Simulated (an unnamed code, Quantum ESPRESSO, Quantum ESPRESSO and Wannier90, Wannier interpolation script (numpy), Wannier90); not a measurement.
**free-standing triangular Os monolayer, spacing 3.069 A: anomalous Hall and Nernst conductivities from Wannier functions**

Aim: the intrinsic anomalous Hall and Nernst conductivities of free-standing triangular Os monolayer, spacing 3.069 A, and how far they are converged.

Program: Quantum ESPRESSO and Wannier90. Level of theory: PBE, plane waves, spinors with spin–orbit coupling; Wannier interpolation. Results are calculated unless marked as measured.

Report form: the programs' logs are mostly left out.

## (1) The starting structure

The cell holds 1 atom: 1 Os. Its edges and angles: a = 3.069 Å, b = 3.069 Å, c = 14.000 Å, α = 90.0°, β = 90.0°, γ = 120.0°. model lattice. Vacuum lies along c.

 

## (2) Self-consistent run

Without spin–orbit coupling the anomalous Hall conductivity of a collinear magnet vanishes, so the run uses two-component states. It also sets the energy scale for the windows of the Wannier step. With the coupling on, the direction of the moments lowers the symmetry and decides which components may be finite.

Starting order: parallel moments, majority spin along (0.00, 0.00, 1.00).

File scf.in:

```
&control
  calculation = 'scf', prefix = 'w', outdir = './tmp', pseudo_dir = './pseudo'
/
&system
  ibrav = 0, nat = 1, ntyp = 1
  ecutwfc = 63
  occupations = 'smearing', smearing = 'fd', degauss = 0.003675
  nbnd = 29
  noncolin = .true., lspinorb = .true.
  starting_magnetization(1) = 0.094, angle1(1) = 0.0000, angle2(1) = 0.0000
/
&electrons
  conv_thr = 1e-09, mixing_beta = 0.4, mixing_mode = 'plain', electron_maxstep = 100
/
CELL_PARAMETERS angstrom
 3.06900000 0.00000000 0.00000000
 -1.53450000 2.65783200 0.00000000
 0.00000000 0.00000000 14.00000000
ATOMIC_SPECIES
 Os 1.0 Os.upf
ATOMIC_POSITIONS crystal
 Os 0.00000000 0.00000000 0.50000000
K_POINTS automatic
 8 8 1 0 0 0
```

Run with:

```console
OMP_NUM_THREADS=1 mpirun -n 2 pw.x -nk 2 -in scf.in > scf.out
```

Run time: 48 s. Hardware: 2 MPI ranks of Arm Neoverse V1, shared host; 96 s of CPU time.

This step gave:

```yaml
fermi_energy: -1.220 eV
magnetization: 0, 0, 2.08 μB
absolute_magnetization: 2.12 μB
```

Spin moment in the sphere by atom:

```
atom  x (μB)  y (μB)  z (μB)  size
 Os1    0.00    0.00    1.78  1.78
```

The run ends ferromagnetic, in the typed pattern.

## (3) Reference path

A path that lies mostly off the mesh serves as the test of the interpolation.

File bands.in:

```
&control
  calculation = 'bands', prefix = 'w', outdir = './tmp', pseudo_dir = './pseudo', verbosity = 'low'
/
&system
  ibrav = 0, nat = 1, ntyp = 1
  ecutwfc = 63
  occupations = 'smearing', smearing = 'fd', degauss = 0.003675
  nbnd = 29
  noncolin = .true., lspinorb = .true.
  starting_magnetization(1) = 0.094, angle1(1) = 0.0000, angle2(1) = 0.0000
/
&electrons
  conv_thr = 1e-09, mixing_beta = 0.4, mixing_mode = 'plain', electron_maxstep = 100, diago_full_acc = .true.
/
CELL_PARAMETERS angstrom
 3.06900000 0.00000000 0.00000000
 -1.53450000 2.65783200 0.00000000
 0.00000000 0.00000000 14.00000000
ATOMIC_SPECIES
 Os 1.0 Os.upf
ATOMIC_POSITIONS crystal
 Os 0.00000000 0.00000000 0.50000000
K_POINTS crystal_b
4
 0.00000000 0.00000000 0.00000000 10
 0.50000000 0.00000000 0.00000000 10
 0.33333333 0.33333334 0.00000000 10
 0.00000000 0.00000000 0.00000000 10
```

Run with:

```console
OMP_NUM_THREADS=1 mpirun -n 2 pw.x -nk 2 -in bands.in > bands.out
```

The job ended after 74 s (2 MPI ranks).

## (4) Non-self-consistent run

This interface needs every point of a uniform mesh, without symmetry, and many empty states for the outer window.

File nscf.in:

```
&control
  calculation = 'nscf', prefix = 'w', outdir = './tmp', pseudo_dir = './pseudo', verbosity = 'low'
/
&system
  ibrav = 0, nat = 1, ntyp = 1
  ecutwfc = 63
  occupations = 'smearing', smearing = 'fd', degauss = 0.003675
  nbnd = 89
  noncolin = .true., lspinorb = .true.
  starting_magnetization(1) = 0.094, angle1(1) = 0.0000, angle2(1) = 0.0000
  nosym = .true., noinv = .true.
/
&electrons
  conv_thr = 1e-09, mixing_beta = 0.4, mixing_mode = 'plain', electron_maxstep = 100, diago_full_acc = .true.
/
CELL_PARAMETERS angstrom
 3.06900000 0.00000000 0.00000000
 -1.53450000 2.65783200 0.00000000
 0.00000000 0.00000000 14.00000000
ATOMIC_SPECIES
 Os 1.0 Os.upf
ATOMIC_POSITIONS crystal
 Os 0.00000000 0.00000000 0.50000000
K_POINTS crystal
25
 0.0000000000 0.0000000000 0.0000000000 0.04000000
 0.0000000000 0.2000000000 0.0000000000 0.04000000
 0.0000000000 0.4000000000 0.0000000000 0.04000000
 ... (the rest of the uniform mesh)
```

Run with:

```console
OMP_NUM_THREADS=1 mpirun -n 2 pw.x -nk 2 -in nscf.in > nscf.out
```

The job ended after 4.6 min (2 MPI ranks; 9.2 min of CPU time).

## (5) Overlaps, projections and spin matrices

Overlaps between neighbouring points give spreads and the position operator; the spin matrices serve the spin current.

File pw2wan.in:

```
&inputpp
  outdir = './tmp', prefix = 'w', seedname = 'w'
  write_mmn = .true., write_amn = .true., write_spn = .true., spn_formatted = .true.
/
```

Run with:

```console
OMP_NUM_THREADS=1 mpirun -n 2 pw2wannier90.x -in pw2wan.in > pw2wannier90.out
```

Run time: 43 s. Hardware: 2 MPI ranks; 85 s of CPU time.

## (6) A variant

This run tests a mistake that is easy to make.

File w.win:

```
num_wann = 18
num_bands = 81
exclude_bands = 1-8
dis_win_max = 26.43
dis_froz_max = 1.78
dis_num_iter = 200
dis_conv_tol = 1e-7
dis_mix_ratio = 0.8
num_iter = 200
conv_tol = 1e-6
conv_window = 4
num_print_cycles = 50
guiding_centres = true
spinors = true
spn_formatted = true
write_u_matrices = true
dis_froz_maximum = 20
begin projections
f=0.000000,0.000000,0.500000:s;p;d
end projections
begin unit_cell_cart
ang
 3.06900000 0.00000000 0.00000000
 -1.53450000 2.65783200 0.00000000
 0.00000000 0.00000000 14.00000000
end unit_cell_cart
begin atoms_frac
Os 0.00000000 0.00000000 0.50000000
end atoms_frac
mp_grid = 5 5 1
begin kpoints
 0.0000000000 0.0000000000 0.0000000000
 0.0000000000 0.2000000000 0.0000000000
 0.0000000000 0.4000000000 0.0000000000
 ... (the rest of the uniform mesh)
end kpoints
```

Run with:

```console
OMP_NUM_THREADS=1 wannier90.x w > wannier90_bad.out
```

The input was rejected at the start.

The program's message: “Unrecognised keyword(s) in input file, see also output file”

A key was misspelt on purpose.

Wannier90 stops at any keyword that it doesn't know. The line has to be spelt as in its list of keywords or removed.

## (7) Wannier90

Wannier90 first disentangles the subspace, then fixes the gauge.

Changes to w.win since step 6:

```diff
@@ -16,3 +16,2 @@
 write_u_matrices = true
-dis_froz_maximum = 20
 begin projections
```

Run with:

```console
OMP_NUM_THREADS=1 mpirun -n 2 wannier90.x w > wannier90.out
```

This step gave:

```yaml
gauge_invariant_spread: 18.57 Å²
diagonal_spread: 0.01395 Å²
off_diagonal_spread: 5.007 Å²
total_spread: 23.59 Å²
```

## (8) Check of the interpolation

Before any sum the model is held against the path.

File w.win:

```
(the same file with)
geninterp = true
```

Run with:

```console
OMP_NUM_THREADS=1 postw90.x w > geninterp.out
```

Wannier model against the run's bands. The electronic bands at the labelled points (eV, zero at the Fermi level; # counts the bands kept):

```
  point     #5     #6     #7     #8     #9   #10   #11   #12
      Γ  -1.22  -1.13  -1.04  -0.26   0.14  0.18  0.99  1.02
halfway  -1.92  -1.29  -0.59  -0.53  -0.26  0.33  0.68  1.06
      M  -1.21  -0.77   0.65   0.85   1.32  1.63  2.04  2.15
halfway  -1.17  -1.08  -0.56   0.18   0.32  0.88  3.87  4.32
      K  -1.48  -1.11  -0.98  -0.64  -0.38  0.92  4.02  4.86
halfway  -1.85  -1.61  -0.73  -0.70   0.30  0.42  0.85  1.22
      Γ  -1.22  -1.13  -1.04  -0.26   0.14  0.18  0.99  1.02
```

The same for DFT:

| point | #5 | #6 | #7 | #8 | #9 | #10 | #11 | #12 |
| --- | --- | --- | --- | --- | --- | --- | --- | --- |
| Γ | -1.22 | -1.13 | -1.04 | -0.26 | 0.14 | 0.18 | 0.99 | 1.02 |
| M | -1.20 | -0.75 | 0.65 | 0.85 | 1.34 | 1.59 | 1.97 | 2.19 |
| K | -1.49 | -1.14 | -0.97 | -0.66 | -0.38 | 0.93 | 3.91 | 4.75 |
| Γ | -1.22 | -1.13 | -1.04 | -0.26 | 0.14 | 0.18 | 0.99 | 1.02 |

This step gave:

| Property | Result |
| --- | --- |
| miss along the path near the Fermi energy, r.m.s. | 0.023 eV |
| miss along the path near the Fermi energy, largest | 0.1577 eV |

## (9) Hall conductivity by postw90

postw90 sums the same curvature point by point at zero temperature, here on a coarse mesh as a check of size and sign.

File w.win:

```
(the same file with)
berry = true
berry_task = ahc
berry_kmesh = 60 60 1
berry_curv_adpt_kmesh = 3
berry_curv_adpt_kmesh_thresh = 50
fermi_energy_min = -2.2204
fermi_energy_max = -0.2204
fermi_energy_step = 0.1
```

Run with:

```console
OMP_NUM_THREADS=1 mpirun -n 2 postw90.x w > ahc.out
```

T = 0 K, mesh [60, 60, 1]. The anomalous Hall conductivity, xy by shift of the Fermi energy, zero at the Fermi energy typed for the model:

```csv
shift of the Fermi energy (eV),"anomalous Hall conductivity, xy (e²/h)"
-1.000,-0.607
-0.900,-0.345
-0.800,0.081
-0.700,-0.023
-0.600,-1.28
-0.500,-3.89
-0.400,-4.13
-0.300,-2.64
-0.200,0.364
-0.100,-0.515
0.000,-0.998
0.100,-1.38
0.200,-0.104
0.300,-1.06
0.400,-1.30
0.500,-2.05
0.600,-3.90
0.700,-4.20
0.800,-3.98
0.900,-2.10
1.000,-1.06
```

The scan is centred on the Fermi energy typed for the model. At zero temperature and on this coarse mesh it is a rough check: at zero shift it gives -0.998 against -0.795 from the script's dense sum.

## (10) Interpolation on dense meshes

The Berry curvature peaks sharply where spin–orbit coupling splits states near the Fermi energy, so the sum is repeated on finer meshes, and a temperature smooths the occupation step.

A script takes Wannier90's subspace and gauge as they are, with no iterations of its own, and reads the exact spin matrices. Pairs of states closer than 0.02 eV are damped in the spin and orbital sums (the key broadening serves the optics alone). Meshes are rounded to multiples of the Wannier mesh, and the results are averaged over the point group, which imposes its zeros and equalities. The key l_leaves_out drops the listed p shells from the orbital operator. The cell holds 14.0 Å along the normal, vacuum included. Logs give S/cm of that cell; tables and results give the sheet's conductance, and components with a current or field along the normal have no meaning. The axis is that of the majority spin, which the programs print as a positive magnetization.

File berry.in:

```
seed = w
model = wannier90
reduce_mesh = true
fermi_energy = -1.22036
temperature = 200
threads = 2
electrons = 8
moments = 0.000 -0.000 1.782
meshes = 60 60 1  130 130 1  195 195 1
outer_window = -7.11 26.43
frozen_window = -7.11 1.78
l_leaves_out = 2  # p shells of the metals
broadening = 0.05
plane = -0.5 -0.5 -0.0  1 0 0  0 1 0
plane_points = 61
node_window = 0.2
node_mesh = 14
```

Run with:

```console
python berry.py berry.in
```

The job ended after 5.5 s (2 threads; peak memory 0.16 GiB; 8.5 s of CPU time).

The model follows the run's bands within 1.5 eV of the Fermi energy to 23 meV r.m.s. and 158 meV at worst, inside the 50 and 400 meV that were set as limits.

On the meshes from coarse to fine the Hall conductance at 200 K reads -0.819, -0.862 and -0.795 e²/h. The last step changes it by about 8 %.

On the meshes from coarse to fine the spin Hall component z:xy at 200 K reads 0.233, 0.241 and 0.246 (hbar/e) e²/h. The last step changes it by about 2 %, so at the Fermi energy the sum has settled for this model.

T = 200 K, mesh [195, 195, 1]. The anomalous Hall conductivity, xy by shift of the Fermi energy, zero at the neutral filling:

shift of the Fermi energy (eV), anomalous Hall conductivity, xy (e²/h) and a bar from the least value:
```
    -1.50      -0.44 ####################
    -1.40       1.03 ###########################
    -1.35       1.19 ############################
    -1.25       1.62 ##############################
    -1.20       1.13 ############################
    -1.10       0.09 #######################
    -1.00      -0.46 ####################
    -0.95      -0.28 #####################
    -0.85      -0.27 #####################
    -0.75       0.03 ######################
    -0.70      -0.08 ######################
    -0.60      -1.24 ################
    -0.55      -2.68 ##########
    -0.45      -4.01 ###
    -0.35      -3.87 ####
    -0.30      -2.87 #########
    -0.20       0.26 ########################
    -0.10      -0.11 ######################
    -0.05      -0.80 ##################
     0.00      -0.80 ###################
     0.05      -0.96 ##################
     0.10      -1.42 ################
     0.20      -0.89 ##################
     0.30      -1.13 #################
     0.35      -1.26 ################
     0.45      -1.72 ##############
     0.55      -2.83 #########
     0.60      -3.80 ####
     0.70      -4.52 #
     0.75      -4.69 
     0.85      -4.26 ##
     0.95      -1.80 ##############
     1.00      -1.17 #################
     1.10      -0.81 ##################
     1.20      -1.03 #################
     1.25      -1.29 ################
     1.35      -1.54 ###############
     1.40      -1.36 ################
     1.50      -0.82 ##################
```

T = 200 K, mesh [195, 195, 1]. Table of spin Hall conductivity, z:xy by shift of the Fermi energy, zero at the neutral filling:

| shift of the Fermi energy (eV) | spin Hall conductivity, z:xy ((hbar/e) e²/h) |
| --- | --- |
| -1.50 | 0.291 |
| -1.40 | -0.501 |
| -1.30 | -0.379 |
| -1.20 | 0.526 |
| -1.10 | 2.03 |
| -1.00 | 2.25 |
| -0.90 | 1.53 |
| -0.80 | 0.856 |
| -0.65 | 0.433 |
| -0.55 | 0.315 |
| -0.45 | 0.198 |
| -0.35 | 0.079 |
| -0.25 | 0.03 |
| -0.15 | 0.132 |
| -0.05 | 0.173 |
| 0.00 | 0.246 |
| 0.05 | 0.291 |
| 0.15 | 0.482 |
| 0.25 | 0.13 |
| 0.35 | 0.322 |
| 0.45 | 0.597 |
| 0.55 | 0.98 |
| 0.65 | 1.25 |
| 0.80 | 0.182 |
| 0.90 | 0.502 |
| 1.00 | 0.975 |
| 1.10 | 1.16 |
| 1.20 | 1.39 |
| 1.30 | 1.61 |
| 1.40 | 1.33 |
| 1.50 | 0.919 |

The orbital current is built from atom-centred L of d and f shells and p of p-block atoms; its size, and at times its sign, hang on that choice and on the model.

T = 200 K, mesh [195, 195, 1]. Table of orbital Hall conductivity, z:xy by shift of the Fermi energy, zero at the neutral filling:

```csv
shift of the Fermi energy (eV),"orbital Hall conductivity, z:xy ((hbar/e) e²/h)"
-1.50,2.33
-1.40,2.37
-1.35,2.49
-1.25,2.54
-1.20,2.42
-1.10,2.10
-1.00,2.06
-0.95,2.19
-0.85,2.62
-0.75,3.10
-0.70,3.13
-0.60,3.16
-0.55,3.19
-0.45,3.19
-0.35,3.22
-0.30,3.17
-0.20,2.98
-0.10,3.15
-0.05,3.42
0.00,3.66
0.05,3.86
0.10,4.10
0.20,3.10
0.30,2.82
0.35,2.86
0.45,2.94
0.55,3.01
0.60,3.06
0.70,3.18
0.75,3.40
0.85,3.40
0.95,3.00
1.00,2.86
1.10,2.66
1.20,2.38
1.25,2.13
1.35,1.51
1.40,1.37
1.50,1.26
```

Sign(Ω) log10(1 + |Ω|/Å²), Ω along z of the filled states over k along [1.0, 0.0, 0.0] and k along [0.0, 1.0, 0.0].

Ten even steps from '0' (-0.66) to '9' (0.80), each cell a mean:
```
445666666666644445666676666554
544766666666675455456755666555
667986655555689877655544445556
667887666666667876666644444666
666667788888887766666664444476
665667888888888887655667544576
665667888887778888766566666666
665668888886851478886656666566
666667888325896314888766666556
567667888359956684388876677555
446977888617845568238887788544
444887788833875548727888779644
545776677885898669987888766765
655666567888765698546888765666
665666656678888522007888765566
777677666567888876678888765566
775455676656678888888888765567
774444467666667788888888766666
677444447666688776666666788766
666654446666778986666666689766
555676567654544577655665667544
445667777666544456666666667544
```
Columns: k along [1.0, 0.0, 0.0] from -0.5 to 0.5; rows upwards: k along [0.0, 1.0, 0.0] from -0.5 to 0.5.

## (11) Spin Hall conductivity by postw90

postw90 gives one component by its own formula, as a check of size and sign.

File w.win:

```
(the same file with)
berry = true
berry_task = shc
shc_method = qiao
berry_kmesh = 60 60 1
shc_alpha = 1
shc_beta = 2
shc_gamma = 3
kubo_adpt_smr = false
kubo_smr_fixed_en_width = 0.1
fermi_energy_min = -2.2204
fermi_energy_max = -0.2204
fermi_energy_step = 0.1
```

Run with:

```console
OMP_NUM_THREADS=1 mpirun -n 2 postw90.x w > shc.out
```

T = 0 K, mesh [60, 60, 1]. Table of spin Hall conductivity, z:xy by shift of the Fermi energy, zero at the Fermi energy typed for the model:

```
shift of the Fermi energy (eV)  spin Hall conductivity, z:xy ((hbar/e) e²/h)
                        -1.000                                          2.08
                        -0.900                                          1.32
                        -0.800                                         0.735
                        -0.700                                         0.565
                        -0.600                                          0.23
                        -0.500                                         0.246
                        -0.400                                         0.062
                        -0.300                                         0.044
                        -0.200                                         0.096
                        -0.100                                         0.163
                         0.000                                         0.195
                         0.100                                         0.286
                         0.200                                         0.215
                         0.300                                         0.246
                         0.400                                         0.451
                         0.500                                         0.718
                         0.600                                          1.27
                         0.700                                          1.22
                         0.800                                         0.513
                         0.900                                         0.867
                         1.000                                         0.973
```

The scan is centred on the Fermi energy typed for the model. At zero temperature and on this coarse mesh it is a rough check: at zero shift it gives 0.195 against 0.246 from the script's dense sum.

## (12) Size in conductance quanta

The log gives -220.0 S/cm for a cell 14.00 Å high. A sheet's conductance is that value times the height: -220.0 S/cm × 14.00×10⁻⁸ cm = -3.080×10⁻⁵ S. One quantum is e²/h = 3.874×10⁻⁵ S, so the sheet carries -0.795 e²/h, whatever the vacuum.

## (13) Results

| Item | Value |
| --- | --- |
| state | ferromagnetic |
| anomalous Hall conductivity at 200 K, σ_xy | -0.795 e²/h |
| anomalous Nernst conductivity at 200 K | -0.43 nA/K, in doubt |
| spin Hall conductivity z:xy (spin:current,field) at 200 K | 0.246 (hbar/e) e²/h |
| Wannier functions | 18, miss along the path 23 meV r.m.s. near the Fermi energy |

What this shows: At 200 K the intrinsic Hall conductivity of the sheet is -0.795 e²/h. The spin Hall conductivity z:xy is 0.246 (hbar/e) e²/h. In doubt: the Nernst value (not converged in the mesh) and the spin Hall value (on the coarsest mesh the averaging over the point group removed a part that isn't small against it; on a common mesh the model from a second program gives 0.1 against 0.246 for one component). A shift of the Fermi energy by ±0.1 eV moves the largest component between -1.42 and -0.107 e²/h, so doping, disorder or another functional can change it much. The curvature on the map reaches about 43 Å². In the results only the spin Hall component with the spin along the moments is given; where spin–orbit splittings are small, it also hangs on the damping of close pairs (0.02 eV here). Only the intrinsic part is computed; wherever there are carriers, scattering adds side-jump and skew parts of either sign. The typed magnetic state was kept; it was not shown to be the lowest, and a real sample may order otherwise. The atoms were not relaxed.

[Logs and program files are shortened in this print: banners, set-up blocks, solver, clock and traceback lines can be left out without a mark of their own.]

[Logs are printed without paths, hosts, clocks, repeated set-up lines and the standing remarks that a program may print on its own settings, such as how far it seeks lower states.]

[Hosts, paths, dates, database ids (printed as entryN), source tags and the programs' standing remarks are cut or masked in the printed files.]

[Where a cell is said to come from a database of computed structures, the database is the Materials Project.]

[Lattice constants of own cells that a recipe calls measured were typed without a cited source.]

[This study's Quantum ESPRESSO runs used version 7.5.]
